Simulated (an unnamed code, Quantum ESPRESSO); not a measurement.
# Mode couplings of LuAs (Fm-3m) in a second program, part 2 of 3

Each step names its level of theory.

So far, highest frequency, solved or plainly interpolated (cm⁻¹): step 3 (matrix elements on the k mesh: PseudoDojo files, cutoff …) 200. The relaxed cell has a = 5.610 Å (conventional setting).

## (4) Second program, ground state

ph.x needs a tightly converged ground state on the same k mesh; the cell is that of the step before.

This step: DFT PBEsol, scalar-relativistic, plane waves, PseudoDojo norm-conserving pseudopotentials (Quantum ESPRESSO 7.5).

pw.in

```
 &control
    calculation='scf',
    prefix='x',
    outdir='./tmp',
    pseudo_dir='./pseudo',
    tprnfor=.true.,
    tstress=.true.,
 /
 &system
    ibrav=0,
    nat=2,
    ntyp=2,
    ecutwfc=100.0,
    ecutrho=400.0,
    occupations='smearing',
    smearing='fd',
    degauss=0.00734986,
    nbnd=31,
 /
 &electrons
    conv_thr=1.0d-11,
    mixing_beta=0.5,
 /
ATOMIC_SPECIES
 Lu    174.9668  Lu.upf
 As     74.9216  As.upf
CELL_PARAMETERS angstrom
     0.000000000    2.804799149    2.804799149
     2.804799149    0.000000000    2.804799149
     2.804799149    2.804799149    0.000000000
ATOMIC_POSITIONS crystal
 Lu     0.500000000   0.500000000   0.500000000
 As     0.000000000   0.000000000   0.000000000
K_POINTS automatic
 8 8 8 0 0 0
```

Launch:

```bash
$ OMP_NUM_THREADS=1 mpirun -n 4 pw.x -nk 4 -in pw.in > pw.x.log
```

Output:

```text
Program PWSCF v.7.5

     This program is part of the open-source Quantum ESPRESSO suite
     for quantum simulation of materials; please cite
         "P. Giannozzi et al., J. Phys.:Condens. Matter 21 395502 (2009);
         "P. Giannozzi et al., J. Phys.:Condens. Matter 29 465901 (2017);
         "P. Giannozzi et al., J. Chem. Phys. 152 154105 (2020);
     in publications or presentations arising from this work. More details at

     Message from routine setup:
     using ibrav=0 with symmetry is DISCOURAGED, use correct ibrav instead

     G-vector sticks info
     --------------------
     sticks:   dense  smooth     PW     G-vecs:    dense   smooth      PW
     Sum        1531    1531    439                39957    39957    6231

     Using Slab Decomposition

     bravais-lattice index     =            0
     lattice parameter (alat)  =       7.4958  a.u.
     unit-cell volume          =     297.8049 (a.u.)^3
     number of atoms/cell      =            2
     number of atomic types    =            2
     number of electrons       =        40.00
     number of Kohn-Sham states=           31
     kinetic-energy cutoff     =     100.0000  Ry
     charge density cutoff     =     400.0000  Ry
     scf convergence threshold =      1.0E-11
     mixing beta               =       0.5000
     number of iterations used =            8  plain     mixing
     Exchange-correlation= PBESOL
                           (   1   4  10   8   0   0   0)

     celldm(1)=   7.495759  celldm(2)=   0.000000  celldm(3)=   0.000000
     celldm(4)=   0.000000  celldm(5)=   0.000000  celldm(6)=   0.000000

     crystal axes: (cart. coord. in units of alat)
               a(1) = (   0.000000   0.707107   0.707107 )
               a(2) = (   0.707107   0.000000   0.707107 )
               a(3) = (   0.707107   0.707107   0.000000 )

     reciprocal axes: (cart. coord. in units 2 pi/alat)
               b(1) = ( -0.707107  0.707107  0.707107 )
               b(2) = (  0.707107 -0.707107  0.707107 )
               b(3) = (  0.707107  0.707107 -0.707107 )

     PseudoPot. # 1 for Lu read from file:
     ./pseudo/Lu.upf
     Pseudo is Norm-conserving + core correction, Zval = 25.0
     Using radial grid of 2008 points,  8 beta functions with:
                l(1) =   0
                l(2) =   0
                l(3) =   1
                l(4) =   1
                l(5) =   2
                l(6) =   2
                l(7) =   3
                l(8) =   3

     PseudoPot. # 2 for As read from file:
     ./pseudo/As.upf
     Pseudo is Norm-conserving + core correction, Zval = 15.0
     Using radial grid of 1342 points,  6 beta functions with:
                l(1) =   0
                l(2) =   0
                l(3) =   1
                l(4) =   1
                l(5) =   2
                l(6) =   2

     atomic species   valence    mass     pseudopotential
     Lu               25.00   174.96680     Lu( 1.00)
     As               15.00    74.92160     As( 1.00)

     48 Sym. Ops., with inversion, found

   Cartesian axes

     site n.     atom                  positions (alat units)
         1        Lu     tau(   1) = (   0.7071068   0.7071068   0.7071068  )
         2        As     tau(   2) = (   0.0000000   0.0000000   0.0000000  )

     number of k points=    29  Fermi-Dirac smearing, width (Ry)=  0.0073
                       cart. coord. in units 2pi/alat
        k(    1) = (   0.0000000   0.0000000   0.0000000), wk =   0.0039062
        k(    2) = (   0.0883883   0.0883883  -0.0883883), wk =   0.0312500
        k(    3) = (   0.1767767   0.1767767  -0.1767767), wk =   0.0312500
        k(    4) = (   0.2651650   0.2651650  -0.2651650), wk =   0.0312500
        k(    5) = (  -0.3535534  -0.3535534   0.3535534), wk =   0.0156250
        k(    6) = (   0.1767767   0.0000000   0.0000000), wk =   0.0234375
        k(    7) = (   0.2651650   0.0883883  -0.0883883), wk =   0.0937500
        k(    8) = (   0.3535534   0.1767767  -0.1767767), wk =   0.0937500
        k(    9) = (  -0.2651650  -0.4419417   0.4419417), wk =   0.0937500
        k(   10) = (  -0.1767767  -0.3535534   0.3535534), wk =   0.0937500
        k(   11) = (  -0.0883883  -0.2651650   0.2651650), wk =   0.0937500
        k(   12) = (   0.0000000  -0.1767767   0.1767767), wk =   0.0468750
        k(   13) = (   0.3535534   0.0000000   0.0000000), wk =   0.0234375
        k(   14) = (   0.4419417   0.0883883  -0.0883883), wk =   0.0937500
        k(   15) = (  -0.1767767  -0.5303301   0.5303301), wk =   0.0937500
        k(   16) = (  -0.0883883  -0.4419417   0.4419417), wk =   0.0937500
[...]
k(   22) = (   0.3535534   0.1767767   0.0000000), wk =   0.0937500
        k(   23) = (  -0.2651650  -0.4419417   0.6187184), wk =   0.1875000
        k(   24) = (  -0.1767767  -0.3535534   0.5303301), wk =   0.0937500
        k(   25) = (  -0.1767767  -0.5303301   0.7071068), wk =   0.0937500
        k(   26) = (  -0.0883883  -0.4419417   0.6187184), wk =   0.1875000
        k(   27) = (   0.0000000  -0.3535534   0.5303301), wk =   0.0937500
        k(   28) = (  -0.7071068   0.1767767  -0.0000000), wk =   0.0468750
        k(   29) = (  -0.7071068   0.3535534   0.0000000), wk =   0.0234375

     Dense  grid:    39957 G-vectors     FFT dimensions: (  48,  48,  48)

     Initial potential from superposition of free atoms

     starting charge      39.9961, renormalised to      40.0000
     Starting wfcs are   26 randomized atomic wfcs +    5 random wfcs

     Self-consistent Calculation

     iteration #  1     ecut=   100.00 Ry     beta= 0.50
     Davidson diagonalization with overlap
     ethr =  1.00E-02,  avg # of iterations =  4.4

     Threshold (ethr) on eigenvalues was too large:
     Diagonalizing with lowered threshold

     Davidson diagonalization with overlap
     ethr =  2.08E-04,  avg # of iterations =  2.0

     total energy              =    -704.97833456 Ry
     estimated scf accuracy    <       0.08361787 Ry

     iteration #  2     ecut=   100.00 Ry     beta= 0.50
     Davidson diagonalization with overlap
     ethr =  2.09E-04,  avg # of iterations =  2.6

     total energy              =    -704.99760690 Ry
     estimated scf accuracy    <       0.00756300 Ry

     iteration #  3     ecut=   100.00 Ry     beta= 0.50
     Davidson diagonalization with overlap
     ethr =  1.89E-05,  avg # of iterations =  2.8

     total energy              =    -704.99893559 Ry
     estimated scf accuracy    <       0.00097020 Ry

     iteration #  4     ecut=   100.00 Ry     beta= 0.50
[...]
ethr =  4.80E-11,  avg # of iterations =  2.1

     total energy              =    -704.99902276 Ry
     estimated scf accuracy    <          5.3E-10 Ry

     iteration #  9     ecut=   100.00 Ry     beta= 0.50
     Davidson diagonalization with overlap
     ethr =  1.33E-12,  avg # of iterations =  3.7

     total energy              =    -704.99902276 Ry
     estimated scf accuracy    <          2.2E-10 Ry

     iteration # 10     ecut=   100.00 Ry     beta= 0.50
     Davidson diagonalization with overlap
     ethr =  5.43E-13,  avg # of iterations =  2.0

     total energy              =    -704.99902276 Ry
     estimated scf accuracy    <          4.0E-11 Ry

     iteration # 11     ecut=   100.00 Ry     beta= 0.50
     Davidson diagonalization with overlap
     ethr =  1.00E-13,  avg # of iterations =  2.0

     End of self-consistent calculation

          k = 0.0000 0.0000 0.0000 (  5029 PWs)   bands (ev):

   -41.3050 -19.9549 -19.9549 -19.9323 -19.9323 -19.9323 -11.9193 -11.9193
   -11.9193   2.9468  10.0517  10.0517  10.0517  10.0689  10.1363  10.1363
    10.1363  15.4185  15.4185  15.4185  16.1745  16.1745  16.1745  17.1412
    17.1412  18.3068  22.7931  29.7940  29.7940  29.7941  29.8679

          k = 0.0884 0.0884-0.0884 (  5008 PWs)   bands (ev):

   -41.3044 -19.9552 -19.9552 -19.9323 -19.9322 -19.9322 -11.9434 -11.9205
   -11.9205   3.1528  10.0430  10.0607  10.0607  10.0723  10.1306  10.1306
    10.1365  13.8091  14.4942  14.4942  16.5364  16.5364  16.5985  18.2748
    18.2748  19.5961  23.4650  27.1131  28.1073  28.1073  30.5355

          k = 0.1768 0.1768-0.1768 (  5008 PWs)   bands (ev):

   -41.3029 -19.9561 -19.9561 -19.9322 -19.9318 -19.9318 -12.0006 -11.9234
   -11.9234   3.7131  10.0130  10.0805  10.0855  10.0855  10.1182  10.1182
    10.1371  11.8389  13.4418  13.4418  16.8786  17.2726  17.2726  20.2084
    20.2084  21.3827  24.0404  25.9212  25.9212  26.2631  30.2723

          k = 0.2652 0.2652-0.2652 (  5024 PWs)   bands (ev):

   -41.3013 -19.9569 -19.9569 -19.9321 -19.9314 -19.9314 -12.0567 -11.9262
   -11.9262   4.4207   9.8607  10.0886  10.1029  10.1029  10.1209  10.1209
    10.1377  10.4147  12.7568  12.7568  17.5284  18.3027  18.3027  20.4826
    21.9831  21.9831  24.0943  24.0943  25.2878  28.3252  29.1877

          k =-0.3536-0.3536 0.3536 (  4988 PWs)   bands (ev):

   -41.3007 -19.9573 -19.9573 -19.9321 -19.9312 -19.9312 -12.0797 -11.9274
   -11.9274   4.7962   9.4607  10.0906  10.0994  10.0994  10.1359  10.1359
    10.1380  10.1557  12.5190  12.5190  18.5049  18.9742  18.9742  19.0249
    22.1634  22.1634  23.9716  23.9716  26.6825  28.3305  28.3305

          k = 0.1768 0.0000 0.0000 (  5009 PWs)   bands (ev):

   -41.3042 -19.9558 -19.9547 -19.9324 -19.9320 -19.9320 -11.9391 -11.9271
[...]
17.9400  20.6137  23.6852  27.0829  27.4292  27.4292  30.0477

          k = 0.2652 0.0884-0.0884 (  4997 PWs)   bands (ev):

[...]
19.4245  22.3889  24.3940  25.1337  26.0388  27.0489  29.4764

          k = 0.3536 0.1768-0.1768 (  5047 PWs)   bands (ev):

[...]
20.7478  21.9859  24.2459  24.6646  25.4463  28.3771  28.7304

          k =-0.2652-0.4419 0.4419 (  5030 PWs)   bands (ev):

[...]
21.4239  22.2417  23.9846  24.4513  25.6439  29.0319  29.4428

          k =-0.1768-0.3536 0.3536 (  5040 PWs)   bands (ev):

[...]
20.8609  23.0581  24.0483  24.1528  25.7906  28.1792  28.9851

          k =-0.0884-0.2652 0.2652 (  5023 PWs)   bands (ev):

[...]
21.2411  22.1473  24.5446  24.8550  25.2726  27.7856  28.6449

          k = 0.0000-0.1768 0.1768 (  5006 PWs)   bands (ev):

[...]
20.0456  21.1474  24.3008  25.2061  27.2485  27.4562  29.0945

          k = 0.3536 0.0000 0.0000 (  5025 PWs)   bands (ev):

[...]
19.1082  23.1941  24.6140  25.6819  25.8363  25.8363  30.7045

          k = 0.4419 0.0884-0.0884 (  5025 PWs)   bands (ev):

[...]
20.1160  21.5427  24.6145  25.4160  26.3598  27.8179  30.4809

          k =-0.1768-0.5303 0.5303 (  5030 PWs)   bands (ev):

[...]
20.6354  21.1207  23.9948  25.5320  26.0944  29.7063  30.1043

          k =-0.0884-0.4419 0.4419 (  5039 PWs)   bands (ev):

[...]
21.4430  21.7416  24.2983  25.0226  25.9026  28.0485  29.6627

          k = 0.0000-0.3536 0.3536 (  5040 PWs)   bands (ev):

[...]
k = 0.5303-0.0000 0.0000 (  5037 PWs)   bands (ev):

[...]
k =-0.0884-0.6187 0.6187 (  5022 PWs)   bands (ev):

[...]
k = 0.0000-0.5303 0.5303 (  5030 PWs)   bands (ev):

[...]
k =-0.7071 0.0000 0.0000 (  4992 PWs)   bands (ev):

[...]
k = 0.3536 0.1768 0.0000 (  5024 PWs)   bands (ev):

[...]
20.6766  22.3287  24.4168  24.7784  26.1504  27.3929  29.4951

          k =-0.2652-0.4419 0.6187 (  5033 PWs)   bands (ev):

[...]
20.5950  22.5799  23.8533  24.5564  26.4898  28.4779  29.3752

          k =-0.1768-0.3536 0.5303 (  5024 PWs)   bands (ev):

[...]
20.8072  21.8799  24.8062  24.9119  25.1618  28.3354  29.9452

          k =-0.1768-0.5303 0.7071 (  5056 PWs)   bands (ev):

[...]
20.6635  20.9405  24.6597  25.3897  27.5606  28.1700  29.9779

          k =-0.0884-0.4419 0.6187 (  5043 PWs)   bands (ev):

[...]
20.3948  22.2577  24.5679  25.4699  26.3947  28.3609  29.6118

          k = 0.0000-0.3536 0.5303 (  5042 PWs)   bands (ev):

[...]
-11.9499   4.6506  10.0433  10.0982  10.1021  10.1029  10.1190  10.1320
    10.1453  10.8283  11.9688  12.6306  17.5906  17.8553  19.0282  19.7169
    20.9482  22.6657  24.5101  24.7822  26.2351  27.8552  29.4961

          k =-0.7071 0.1768-0.0000 (  5040 PWs)   bands (ev):

   -41.2994 -19.9549 -19.9540 -19.9327 -19.9306 -19.9301 -12.0410 -11.9848
   -11.9730   4.4823  10.0611  10.0740  10.1022  10.1063  10.1242  10.1261
    10.1340  11.4591  12.6639  12.7393  15.7387  18.0726  19.4190  19.6894
    19.9216  21.4730  25.1924  26.4891  27.6352  28.7866  29.5569

          k =-0.7071 0.3536 0.0000 (  5044 PWs)   bands (ev):

   -41.2993 -19.9560 -19.9540 -19.9316 -19.9316 -19.9301 -12.0128 -12.0128
   -11.9728   4.6293  10.0560  10.0932  10.0932  10.1063  10.1234  10.1234
    10.1488  11.8570  11.8570  11.9359  17.7843  17.7843  18.1579  19.9274
    20.2777  24.0691  24.7308  25.2161  25.2161  29.4158  29.4191

     the Fermi energy is    14.6667 ev

!    total energy              =    -704.99902276 Ry
     estimated scf accuracy    <          1.1E-13 Ry
     smearing contrib. (-TS)   =      -0.00061798 Ry
     internal energy E=F+TS    =    -704.99840478 Ry

     The total energy is F=E-TS. E is the sum of the following terms:
     one-electron contribution =    -360.57045600 Ry
     hartree contribution      =     221.19046757 Ry
     xc contribution           =    -120.88600060 Ry
     ewald contribution        =    -444.73241576 Ry

     convergence has been achieved in  11 iterations

     Forces acting on atoms (cartesian axes, Ry/au):

     atom    1 type  1   force =    -0.00000000    0.00000000   -0.00000000
     atom    2 type  2   force =     0.00000000   -0.00000000    0.00000000

     Total force =     0.000000     Total SCF correction =     0.000000

     Computing stress (Cartesian axis) and pressure

          total   stress  (Ry/bohr**3)                   (kbar)     P=       -1.02
  -0.00000693   0.00000000   0.00000000           -1.02        0.00        0.00
   0.00000000  -0.00000693   0.00000000            0.00       -1.02        0.00
   0.00000000   0.00000000  -0.00000693            0.00        0.00       -1.02

     Writing all to output data dir ./tmp/x.save/ :
     XML data file, charge density, pseudopotentials, collected wavefunctions

   JOB DONE.
```

Numbers from this step:

- pressure: -0.1020 GPa

With these potentials, mesh and smearing the cell is at -0.10 GPa.

[end of part 2 of 3]

[Logs are printed without paths, hosts, clocks, repeated set-up lines and the standing remarks that a program may print on its own settings, such as how far it seeks lower states.]

[Hosts, paths, dates, database ids (printed as entryN), source tags and the programs' standing remarks are cut or masked in the printed files.]
